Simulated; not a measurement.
Entries from a set of simulations; values are calculated unless marked as measured.

**I(V) of Pt(100) / 5.0 Å / 3 layers Rh(100) / 4.5 Å / Pt(100)**

The cell holds 29 atoms: 26 Pt and 3 Rh. Its edges and angles: a = 2.773 Å, b = 2.773 Å, c = 74.138 Å, α = 90.0°, β = 90.0°, γ = 90.0°. It derives from Pt and Rh. Regions: left lead, 13 atoms (13 Pt); right lead, 13 atoms (13 Pt); film, 3 atoms (3 Rh). Vacuum lies along c.

| Property | Result |
| --- | --- |
| method | plane-wave DFT, PBE, PAW files; density and current solved under bias between two reservoirs (Landauer), atoms on ideal sites; PAW set soft_1 |
| program | unnamed code |
| settings of one run | cutoff 420 eV, 7×7×1 k-mesh, Fermi-Dirac occupations, smearing width 0.1 eV, lead face Pt(100), film Rh(100), film layers 3, gap left 5 Å, gap right 4.5 Å, PAW set soft 1 |
| cost | 2 runs, 38 min in all on 4 threads of Arm Neoverse V1, shared host (the runs of this entry) |
| notes | The program’s warnings: xc potential rough in thin density. On every other k-point the current without the probe differs by up to 30 % (at 0.5 V), so the mesh isn’t converged. Spin-orbit coupling is left out, which matters for Pt. |
| conductance at 0 V, with the probe | 4.9e13 S/m² |
| current density at 0.5 V, with the probe | 2.77e13 A/m² |
| voltage drop at 0.5 V, with the probe | 0.493 V |

With the voltage probe the junction passes 2.8e13 A/m² at 0.5 V and has a conductance of 4.9e13 S/m² at 0 V. With 0.049 G0 per surface cell the junction is in the tunnelling regime.

[Hosts, paths, dates, database ids (printed as entryN), source tags and the programs' standing remarks are cut or masked in the printed files.]
